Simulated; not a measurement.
# A bimetallic surface: Nb on Al(100), half in the top layer, both faces, part 4 of 5

Wanted: the photoemission signature of Nb on Al(100), half in the top layer, both faces.

DFT, r2SCAN, plane-wave PAW, default files, scalar-relativistic.

So far, work function, upper face (eV): step 2 (the clean face) 4.37; step 3 (relaxing the atoms) 4.40.

## (4) Layer-resolved bands, DOS and potential (continued)

Regions along c: top from 12.5 to 19.1 Å, middle from 9.6 to 12.5 Å.

States with weight above 0.08 nearest the zero at M of the zone, within the window kept, -7.9 to 2.3 eV (levels that the program groups as degenerate share a row):

| E (eV) | weight, total | weight, top | weight, middle |
| --- | --- | --- | --- |
| -1.72 | 0.56 | 0.09 | 0.38 |
| -1.41 | 0.87 | 0.18 | 0.51 |
| -1.27 | 0.31 | 0.12 | 0.06 |
| -1.16 | 0.97 | 0.08 | 0.81 |
| -0.23 | 0.82 | 0.26 | 0.30 |
| -0.17 | 0.73 | 0.25 | 0.23 |
| 0.36 | 0.22 | 0.08 | 0.06 |
| 0.52 | 0.51 | 0.16 | 0.19 |
| 1.17 | 0.74 | 0.34 | 0.07 |
| 1.59 | 0.80 | 0.38 | 0.05 |

States with weight above 0.08 nearest the zero at Γ of the zone, within the window kept, -7.9 to 2.3 eV (levels that the program groups as degenerate share a row):

| E (eV) | weight, total | weight, top | weight, middle |
| --- | --- | --- | --- |
| -1.59 | 0.80 | 0.33 | 0.14 |
| -1.52 | 0.15 | 0.07 | 0.00 |
| -1.33 | 0.57 | 0.27 | 0.03 |
| -1.32 | 0.20 | 0.10 | 0.00 |
| -0.17 | 0.15 | 0.07 | 0.00 |
| 0.43 | 0.65 | 0.26 | 0.12 |
| 0.58 | 0.65 | 0.32 | 0.02 |
| 1.46 | 0.55 | 0.27 | 0.00 |
| 2.28 | 0.55 | 0.27 | 0.01 |
| 2.29 | 0.55 | 0.27 | 0.01 |

States with weight above 0.08 nearest the zero at X of the zone, within the window kept, -7.9 to 2.3 eV (levels that the program groups as degenerate share a row):

| E (eV) | weight, total | weight, top | weight, middle |
| --- | --- | --- | --- |
| -1.72 | 0.44 | 0.21 | 0.02 |
| -1.41 | 0.13 | 0.06 | 0.02 |
| -1.27 | 0.69 | 0.19 | 0.32 |
| -0.23 | 0.18 | 0.09 | 0.00 |
| -0.17 | 0.27 | 0.12 | 0.02 |
| 0.36 | 0.78 | 0.30 | 0.18 |
| 0.52 | 0.49 | 0.20 | 0.10 |
| 1.17 | 0.26 | 0.13 | 0.00 |
| 1.59 | 0.20 | 0.10 | 0.00 |
| 1.75 | 0.67 | 0.34 | 0.00 |

The largest force component on a free atom is 0.036 eV/Å, a little over the usual target of 0.03 eV/Å. The work function differs by 0.03 eV from that of the relaxation's coarser mesh, a measure of the mesh error. At the Fermi level the DOS is 14.47 states/eV a cell, and on the broadened curves Nb 4d holds 50 % of the total there.

## (5) Core holes

XPS shifts tell sites apart. Each chosen atom gets a core hole in a self-consistent pass of its own.

input.yaml reads:

```yaml
crystal:
  lattice:
    - [5.713422792, 0.0, 0.0]
    - [0.0, 5.713422792, 0.0]
    - [0.0, 0.0, 22.08]
  atoms:
    - { symbol: Nb_h, position: [0.0, 0.0, 0.6664051107] }
    - { symbol: Nb_h, position: [0.5, 0.0, 0.6664051107] }
    - { symbol: Al_h, position: [0.0, 0.5, 0.6860546443] }
    - { symbol: Al_h, position: [0.5, 0.5, 0.6860546443] }
    - { symbol: Al_h, position: [0.25, 0.2620857699, 0.5880450299] }
    - { symbol: Al, position: [0.75, 0.2620857699, 0.5880450299] }
    - { symbol: Al, position: [0.25, 0.7379142301, 0.5880450299] }
    - { symbol: Al, position: [0.75, 0.7379142301, 0.5880450299] }
    - { symbol: Al_h, position: [0.0, 0.0, 0.5] }
    - { symbol: Al, position: [0.5, 0.0, 0.5] }
    - { symbol: Al, position: [0.0, 0.5, 0.5] }
    - { symbol: Al, position: [0.5, 0.5, 0.5] }
    - { symbol: Al, position: [0.25, 0.2620857699, 0.4119549701] }
    - { symbol: Al, position: [0.75, 0.2620857699, 0.4119549701] }
    - { symbol: Al, position: [0.25, 0.7379142301, 0.4119549701] }
    - { symbol: Al, position: [0.75, 0.7379142301, 0.4119549701] }
    - { symbol: Nb, position: [0.0, 0.0, 0.3335948893] }
    - { symbol: Nb, position: [0.5, 0.0, 0.3335948893] }
    - { symbol: Al, position: [0.0, 0.5, 0.3139453557] }
    - { symbol: Al, position: [0.5, 0.5, 0.3139453557] }
kpoints:
  mp_grid: { grid: [8, 8, 1] }
scf:
  occupations: { method: fermi_dirac, width: 0.05 }
  n_extra_bands: 16
hamiltonian:
  xc: r2scan
  pseudopotentials: { kind: paw }
output:
  forces: true
  write_potential: true
  volumetric_format: []
  core_levels:
    shells: { Al_h: "2p", Nb_h: "3d" }
    counted_from: fermi_level
    add_spin: false
```

Launch:

```sh
$ dft run input.yaml --threads 4 --pin off --max-ram 12288MiB --backend cpu --events-out ev --progress --plain --runs-dir out
```

Numbers of over 12 decimals in the logs are rounded to 6 here.

The log of the run:

```text
[...]
Crystal: 20 atoms, lattice volume = 720.762 Å³
Basis set: ecut = 500 eV, 18325 PW (Γ), exchange–correlation on 180×180×648 points (64 copies of the dense FFT grid, shifted against one another)
Bands: 66, of which v1, the nominal top of the filled ones, is band 50 counted from 1 (49 counted from 0)
Symmetry: 1 space group operations
[...]
k-points: 34 of 64 (time reversal used)
[...]
SCF iter   1: F=—  HF=-26894.215531 eV  |F-HF|=—  |Δ(HF+E_count)|=         —  Δρ=5.17e-3  dr2=6.21e-1  dr2_τ=1.17e-1  ethr=1.77e-3  ⟨swp⟩=9.2  Hψ=12383  notcnv=0  defer=12
[...]
SCF iter   8: F=-26894.297735 eV  HF=-26894.297735 eV  |F-HF|=5.88e-8  |Δ(HF+E_count)|=   3.64e-7  Δρ=2.78e-6  dr2=7.90e-8  dr2_τ=4.21e-9  ethr=1.00e-10  ⟨swp⟩=17.6  Hψ=22056  notcnv=0
SCF 1 converged in 8 iterations: F = -26894.297735 eV  dr2 = 7.90e-8
[...]
── core hole 1/6: 3d of Nb_h 0 ──
── 3d of Nb_h 0: 204.273 eV over the cell without the hole, in 11 iterations ──
── core hole 2/6: 3d of Nb_h 1 ──
── 3d of Nb_h 1: 204.273 eV over the cell without the hole, in 11 iterations ──
── core hole 3/6: 2p of Al_h 2 ──
── 2p of Al_h 2: 74.347 eV over the cell without the hole, in 10 iterations ──
── core hole 4/6: 2p of Al_h 3 ──
── 2p of Al_h 3: 74.347 eV over the cell without the hole, in 10 iterations ──
── core hole 5/6: 2p of Al_h 4 ──
── 2p of Al_h 4: 74.356 eV over the cell without the hole, in 11 iterations ──
── core hole 6/6: 2p of Al_h 8 ──
── 2p of Al_h 8: 74.798 eV over the cell without the hole, in 10 iterations ──
SCF converged after 8 iterations
Free energy (F): -26894.297735 eV
[...]
Internal energy: -26894.176814 eV  (E = F + TS)
E sigma→0 (E₀):  -26894.237275 eV
Entropy (-TS):   -0.120921 eV (-6.046 meV/atom)
Fermi energy:    2.505213 eV
[...]
--- Forces (eV/Å), atoms counted from 1 ---
  atom   1  Nb_h     0.00000005     0.00000028     0.03637024
  atom   2  Nb_h     0.00000004    -0.00000019     0.03636344
  atom   3  Al_h    -0.00000008     0.00000014    -0.01386229
  atom   4  Al_h     0.00000007    -0.00000002    -0.01386201
  atom   5  Al_h    -0.00000058    -0.00133660     0.02485298
  atom   6  Al       0.00000059    -0.00133619     0.02485264
  atom   7  Al      -0.00000072     0.00133663     0.02485306
  atom   8  Al       0.00000074     0.00133618     0.02485268
  atom   9  Al_h    -0.00000009    -0.00000002     0.00000012
  atom  10  Al       0.00000011     0.00000000     0.00000017
  atom  11  Al      -0.00000030     0.00000005     0.00000007
  atom  12  Al       0.00000030    -0.00000002     0.00000018
  atom  13  Al      -0.00000074    -0.00133708    -0.02485435
  atom  14  Al       0.00000073    -0.00133540    -0.02485070
  atom  15  Al      -0.00000092     0.00133704    -0.02485427
  atom  16  Al       0.00000091     0.00133539    -0.02485065
  atom  17  Nb       0.00000329     0.00000024    -0.03637040
  atom  18  Nb      -0.00000316    -0.00000036    -0.03636266
  atom  19  Al       0.00000051     0.00000009     0.01386222
  atom  20  Al      -0.00000046    -0.00000009     0.01386186
  max |Σ_I F_I| component: 2.35e-6 eV/Å
--- Band table (eV; the first three rows and the last of 34) ---
  k-point 0: bands = [... 46 lower, 1.1826, 1.2395, 1.3500, 2.2799, 2.3323, 2.3361, 2.8651, 2.9338, ... 12 higher]
  k-point 1: bands = [... 46 lower, 1.4087, 1.4532, 2.0451, 2.2463, 2.4686, 2.5338, 2.8980, 2.9504, ... 12 higher]
  k-point 2: bands = [... 46 lower, 1.6109, 1.8690, 2.3425, 2.6158, 2.7217, 2.7724, 2.8343, 2.9699, ... 12 higher]
  k-point 33: bands = [... 46 lower, 2.0532, 2.0532, 2.2386, 2.2386, 2.2858, 2.2858, 2.5678, 2.5678, ... 12 higher]
--- Core levels from the Fermi level (as output.core_levels.counted_from types it; a hole's nearest image at 5.7 Å) ---
  the holes have no spin, as output.core_levels.add_spin types it
  atom         alike  shell      binding/eV   shift/eV difference/eV images/eV   SCF
  Nb_h 0           1     3d         204.273     +0.000       204.273         –    11
  Nb_h 1           1     3d         204.273     -0.000       204.273         –    11
  Al_h 2           1     2p          74.347     +0.000        74.347         –    10
  Al_h 3           1     2p          74.347     -0.000        74.347         –    10
  Al_h 4           1     2p          74.356     +0.009        74.356         –    11
  Al_h 8           1     2p          74.798     +0.451        74.798         –    10
  the dataset of Nb_h with a 3d hole: scattering error 0.003 eV; free atom: scalar-relativistic, large and small components
  the two lines of Nb_h's 3d: 3d3/2 +1.656 eV and 3d5/2 -1.104 eV off its levels, 2 : 3 in strength
  the dataset of Al_h with a 2p hole: scattering error 0.001 eV (0.004 eV in the local channel); free atom: scalar-relativistic, large and small components
  the two lines of Al_h's 2p: 2p1/2 +0.276 eV and 2p3/2 -0.138 eV off its levels, 1 : 2 in strength
```

It took 14 min on 4 threads of Arm Neoverse V2, shared host; peak memory 3.5 GiB.

Numbers from this step:

```
symmetry operations : 1
```

Each level is the free energy with the hole less that without it. The electron goes to the Fermi level, so the difference is a binding energy from E_F. The hole's nearest image is 5.7 Å away, and the holes carry no spin, so absolute levels are rough.

| atom | region | shell | level (eV) | shift (eV) | potential at nucleus, shift (V) | j lines (eV) | doubts |
| --- | --- | --- | --- | --- | --- | --- | --- |
| Nb1 | layer 1 | 3d | 204.27 | +0.00 | +0.00 | 205.93 / 203.17 | - |
| Nb2 | layer 1 | 3d | 204.27 | +0.00 | +0.00 | 205.93 / 203.17 | - |
| Al3 | layer 1 | 2p | 74.35 | -0.45 | -0.43 | 74.62 / 74.21 | - |
| Al4 | layer 1 | 2p | 74.35 | -0.45 | -0.43 | 74.62 / 74.21 | - |
| Al5 | layer 2 | 2p | 74.36 | -0.44 | -0.73 | 74.63 / 74.22 | - |
| Al9 | layer 3 | 2p | 74.80 | +0.00 | +0.00 | 75.07 / 74.66 | - |

Levels of p, d and f shells are means over their two j lines, weighted by degeneracy; the splitting comes from the atom's own solve. Shifts count from the last listed atom of each element. A higher potential at the nucleus binds core electrons more tightly, so that column is a rough initial-state shift.

The Nb 3d lines of the listed atoms alone (other atoms of the cell aren't counted), as Gaussians 0.8 eV wide, no depth weighting. The intensity by Nb 3d level; read off at these points:

| Nb 3d level (eV) | intensity (%) |
| --- | --- |
| 201.80 | 0.0302 |
| 202.00 | 0.271 |
| 202.20 | 1.72 |
| 202.40 | 7.75 |
| 202.60 | 24.7 |
| 202.80 | 55.5 |
| 203.00 | 88.4 |
| 203.16 | 100.0 |
| 203.20 | 99.5 |
| 203.40 | 79.3 |
| 203.60 | 44.7 |
| 203.80 | 17.8 |
| 204.00 | 5.02 |
| 204.20 | 0.998 |
| 204.40 | 0.144 |
| 204.60 | 0.0459 |
| 204.80 | 0.267 |
| 205.00 | 1.59 |
| 205.20 | 6.67 |
| 205.40 | 19.8 |
| 205.60 | 41.7 |
| 205.80 | 62.0 |
| 205.93 | 66.6 |
| 206.00 | 65.2 |
| 206.20 | 48.5 |
| 206.40 | 25.6 |
| 206.60 | 9.52 |
| 206.80 | 2.50 |
| 207.00 | 0.466 |
| 207.20 | 0.0617 |
| 207.40 | 0.00573 |

The Al 2p lines of the listed atoms alone (other atoms of the cell aren't counted), as Gaussians 0.8 eV wide, no depth weighting. Table of intensity by Al 2p level; read off at these points:

Al 2p level (eV), intensity (%) and a bar:
```
     72.8          0 
     72.9          0 
     73.0          0 
     73.1          0 
     73.2          1 
     73.3          2 #
     73.4          4 #
     73.5          7 ##
     73.6         13 ####
     73.7         22 #######
     73.8         34 ##########
     73.9         48 ##############
     74.0         63 ###################
     74.1         77 #######################
     74.2         89 ###########################
     74.3         97 #############################
     74.4        100 ##############################
     74.5         98 #############################
     74.6         92 ############################
     74.7         83 #########################
     74.8         71 #####################
     74.9         59 ##################
     75.0         46 ##############
     75.1         35 ##########
     75.2         25 ########
     75.3         17 #####
     75.4         12 ###
     75.5          7 ##
     75.6          4 #
     75.7          2 #
     75.8          1 
     75.9          1 
     76.0          0 
     76.1          0 
     76.2          0 
     76.3          0 
     76.4          0
```

## (6) A slab without images along the normal

Cutting the Coulomb interaction along the normal removes the images by another route.

input.yaml reads:

```yaml
crystal:
  lattice:
    - [5.713422792, 0.0, 0.0]
    - [0.0, 5.713422792, 0.0]
    - [0.0, 0.0, 22.08]
  atoms:
    - { symbol: Nb, position: [0.0, 0.0, 0.6664051107] }
    - { symbol: Nb, position: [0.5, 0.0, 0.6664051107] }
    - { symbol: Al, position: [0.0, 0.5, 0.6860546443] }
    - { symbol: Al, position: [0.5, 0.5, 0.6860546443] }
    - { symbol: Al, position: [0.25, 0.2620857699, 0.5880450299] }
    - { symbol: Al, position: [0.75, 0.2620857699, 0.5880450299] }
    - { symbol: Al, position: [0.25, 0.7379142301, 0.5880450299] }
    - { symbol: Al, position: [0.75, 0.7379142301, 0.5880450299] }
    - { symbol: Al, position: [0.0, 0.0, 0.5] }
    - { symbol: Al, position: [0.5, 0.0, 0.5] }
    - { symbol: Al, position: [0.0, 0.5, 0.5] }
    - { symbol: Al, position: [0.5, 0.5, 0.5] }
    - { symbol: Al, position: [0.25, 0.2620857699, 0.4119549701] }
    - { symbol: Al, position: [0.75, 0.2620857699, 0.4119549701] }
    - { symbol: Al, position: [0.25, 0.7379142301, 0.4119549701] }
    - { symbol: Al, position: [0.75, 0.7379142301, 0.4119549701] }
    - { symbol: Nb, position: [0.0, 0.0, 0.3335948893] }
    - { symbol: Nb, position: [0.5, 0.0, 0.3335948893] }
    - { symbol: Al, position: [0.0, 0.5, 0.3139453557] }
    - { symbol: Al, position: [0.5, 0.5, 0.3139453557] }
  periodic: [true, true, false]
kpoints:
  mp_grid: { grid: [8, 8, 1] }
scf:
  occupations: { method: fermi_dirac, width: 0.05 }
  n_extra_bands: 20
hamiltonian:
  xc: r2scan
  pseudopotentials: { kind: paw }
output:
  forces: true
  write_potential: true
  volumetric_format: []
  dos:
    projected:
      site_lists:
        layer_1: [3, 2, 1, 0]
        layer_2: [4, 5, 6, 7]
        layer_3: [8, 9, 10, 11]
        other_layers: [12, 13, 14, 15, 16, 17, 18, 19]
    de: 0.05
    e_range: [-30, 12]
    method: { smearing: { sigma: 0.15, scheme: gaussian } }
```

The log of the run:

```text
Warning: crystal.periodic: the lattice vector that does not repeat stood 0.000° off the slab's normal, 22.080 Å along it as the deck builds it. The run solves the slab on a vector along the normal, 40.232 Å long, with every atom where it was (on the deck's vector they left 13.86 Å outside them, and the widest stretch free of ions among them is 1.94 Å). A fractional position that the run reports is one of the run's ce [...]
crystal.periodic: the lattice vector that does not repeat stood 0.000° off the slab's normal, 22.080 Å along it as the deck builds it. The run solves the slab on a vector along the normal, 40.232 Å long, with every atom where it was (on the deck's vector they left 13.86 Å outside them, and the widest stretch free of ions among them is 1.94 Å). A fractional position that the run reports is one of the run's cell, which [...]
[...]
Crystal: 20 atoms, lattice volume = 1313.313 Å³
Basis set: ecut = 500 eV, 33367 PW (Γ), exchange–correlation on 180×180×1200 points (64 copies of the dense FFT grid, shifted against one another)
Bands: 70, of which v1, the nominal top of the filled ones, is band 50 counted from 1 (49 counted from 0)
Symmetry: 16 space group operations
[...]
k-points: 25 of 64
[...]
SCF iter   1: F=—  HF=-26894.212956 eV  |F-HF|=—  |Δ(HF+E_count)|=         —  Δρ=3.79e-3  dr2=6.31e-1  dr2_τ=1.16e-1  ethr=1.77e-3  ⟨swp⟩=11.5  Hψ=11859  notcnv=0  defer=37
[...]
SCF iter   8: F=-26894.297724 eV  HF=-26894.297724 eV  |F-HF|=5.38e-8  |Δ(HF+E_count)|=   4.18e-7  Δρ=2.11e-6  dr2=8.04e-8  dr2_τ=6.35e-9  ethr=1.00e-10  ⟨swp⟩=28.6  Hψ=22454  notcnv=0
SCF 1 converged in 8 iterations: F = -26894.297724 eV  dr2 = 8.04e-8
[...]
SCF converged after 8 iterations
Free energy (F): -26894.297724 eV
[...]
Internal energy: -26894.176802 eV  (E = F + TS)
E sigma→0 (E₀):  -26894.237263 eV
Entropy (-TS):   -0.120922 eV (-6.046 meV/atom)
Fermi energy:    -4.364404 eV
[...]
--- Forces (eV/Å), atoms counted from 1 ---
  atom   1  Nb    -0.00000000    -0.00000000     0.03639029
  atom   2  Nb    -0.00000000     0.00000000     0.03639029
  atom   3  Al     0.00000000     0.00000000    -0.01387211
  atom   4  Al     0.00000000     0.00000000    -0.01387211
  atom   5  Al     0.00000000    -0.00135904     0.02487355
  atom   6  Al     0.00000000    -0.00135904     0.02487355
  atom   7  Al    -0.00000000     0.00135904     0.02487355
  atom   8  Al    -0.00000000     0.00135904     0.02487355
  atom   9  Al     0.00000000     0.00000000    -0.00000000
  atom  10  Al     0.00000000     0.00000000    -0.00000000
  atom  11  Al     0.00000000     0.00000000     0.00000000
  atom  12  Al     0.00000000     0.00000000     0.00000000
  atom  13  Al     0.00000000    -0.00135904    -0.02487355
  atom  14  Al     0.00000000    -0.00135904    -0.02487355
  atom  15  Al    -0.00000000     0.00135904    -0.02487355
  atom  16  Al     0.00000000     0.00135904    -0.02487355
  atom  17  Nb    -0.00000000     0.00000000    -0.03639029
  atom  18  Nb    -0.00000000     0.00000000    -0.03639029
  atom  19  Al     0.00000000     0.00000000     0.01387211
  atom  20  Al     0.00000000    -0.00000000     0.01387211
  max |Σ_I F_I| component: 2.78e-17 eV/Å
--- Band table (eV; the first three rows and the last of 25) ---
  k-point 0: bands = [... 46 lower, -5.6870, -5.6301, -5.5196, -4.5897, -4.5373, -4.5335, -4.0045, -3.9359, ... 16 higher]
  k-point 1: bands = [... 46 lower, -5.4609, -5.4165, -4.8245, -4.6234, -4.4011, -4.3358, -3.9716, -3.9193, ... 16 higher]
  k-point 2: bands = [... 46 lower, -5.2587, -5.0006, -4.5271, -4.2538, -4.1479, -4.0973, -4.0353, -3.8997, ... 16 higher]
  k-point 24: bands = [... 46 lower, -4.8164, -4.8164, -4.6310, -4.6310, -4.5839, -4.5839, -4.3018, -4.3018, ... 16 higher]
  the weakly bound empty levels are not read free of the cell's end (no_gap_told)
```

The job ended after 1.7 min (4 threads; peak memory 6.3 GiB).

This step gave:

| Property | Result |
| --- | --- |
| Fermi energy | -4.364 eV |
| symmetry operations | 16 |

This run's widths, added to any smearing of the DOS itself: Gaussian 0.15 eV, Lorentzian 0.2 eV plus 0.08 an eV of depth. The intensity by binding energy, zero at the Fermi level; values in % of the maximum within 13 eV:

| binding energy (eV) | 21.2 eV | 100 eV | 150 eV | 1486.7 eV | 8047.8 eV |
| --- | --- | --- | --- | --- | --- |
| -1 | 3.45 | 3.68 | 3.62 | 3.74 | 4.44 |
| 0 | 61.0 | 45.1 | 55.1 | 61.5 | 64.8 |
| 1 | 89.5 | 87.5 | 89.6 | 92.2 | 97.3 |
| 2 | 95.8 | 82.9 | 91.9 | 96.6 | 92.5 |
| 3 | 62.0 | 80.4 | 71.6 | 69.8 | 85.0 |
| 4 | 31.4 | 72.0 | 50.4 | 45.4 | 77.7 |
| 5 | 16.1 | 56.5 | 35.0 | 30.5 | 65.7 |
| 6 | 10.8 | 53.2 | 30.5 | 25.8 | 61.3 |
| 7 | 6.62 | 43.9 | 24.2 | 20.3 | 53.0 |
| 8 | 4.19 | 34.5 | 18.6 | 16.1 | 45.9 |
| 9 | 2.63 | 24.6 | 13.3 | 12.2 | 36.0 |
| 10 | 1.60 | 17.0 | 9.25 | 9.21 | 29.0 |
| 11 | 0.896 | 10.5 | 5.80 | 6.50 | 20.9 |
| 12 | - | 4.59 | 2.58 | 2.94 | 9.31 |
| 13 | - | 1.94 | 1.13 | 1.17 | 3.38 |

The planar mean, electrostatic potential oscillates, so the rows of the table below give means over windows of 1.88 Å about each position, cut where the curve ends. Its maxima inside the range that stand out by 2 % of the span (Å: eV): 8.2: -4.34, 10.1: -3.00, 12.1: -3.08, 13.8: -4.29. Its minima: 7.4: -13.1, 9.1: -6.09, 11.0: -6.29, 12.9: -6.10, 14.8: -13.1.

From the Fermi level. The planar mean, electrostatic potential by z; means over each step:

| z (Å) | planar mean, electrostatic potential (eV) |
| --- | --- |
| 0.94 | 4.36 |
| 2.82 | 4.36 |
| 4.70 | 4.01 |
| 6.58 | -5.59 |
| 8.46 | -6.40 |
| 10.34 | -5.12 |
| 12.22 | -5.07 |
| 14.10 | -8.05 |
| 15.98 | -1.52 |
| 17.86 | 4.25 |
| 19.74 | 4.36 |
| 21.62 | 4.36 |
| 23.50 | 4.36 |
| 25.38 | 4.36 |
| 27.26 | 4.36 |
| 29.14 | 4.36 |
| 31.02 | 4.36 |
| 32.90 | 4.36 |
| 34.78 | 4.36 |
| 36.66 | 4.36 |
| 38.54 | 4.36 |

Spectra as before, but with a recipe of its own (widths, and in some runs the light), which changes peak heights and what is resolved: Gaussian 0.15 eV, Lorentzian 0.2 eV plus 0.08 times the binding energy, linear light, analyser at 0°, emission 75° from the normal, Fermi edge at 300 K; some photon energies differ too.

Side by side:

| quantity | this run | base run | difference |
| --- | --- | --- | --- |
| DOS at the Fermi level (states/eV/cell) | 14.467 | 14.467 | 1.0e-4 |

The work function move by 0.00 eV at most against the base run, so this change doesn't matter for them.

[end of part 4 of 5]

[Logs are printed without paths, hosts, clocks, repeated set-up lines and the standing remarks that a program may print on its own settings, such as how far it seeks lower states.]

[Hosts, paths, dates, database ids (printed as entryN), source tags and the programs' standing remarks are cut or masked in the printed files.]

[Maps of the electrostatic potential energy from the program leave out the sawtooth potential of an applied field or a dipole correction, so their vacuum need not be flat; work functions include it.]
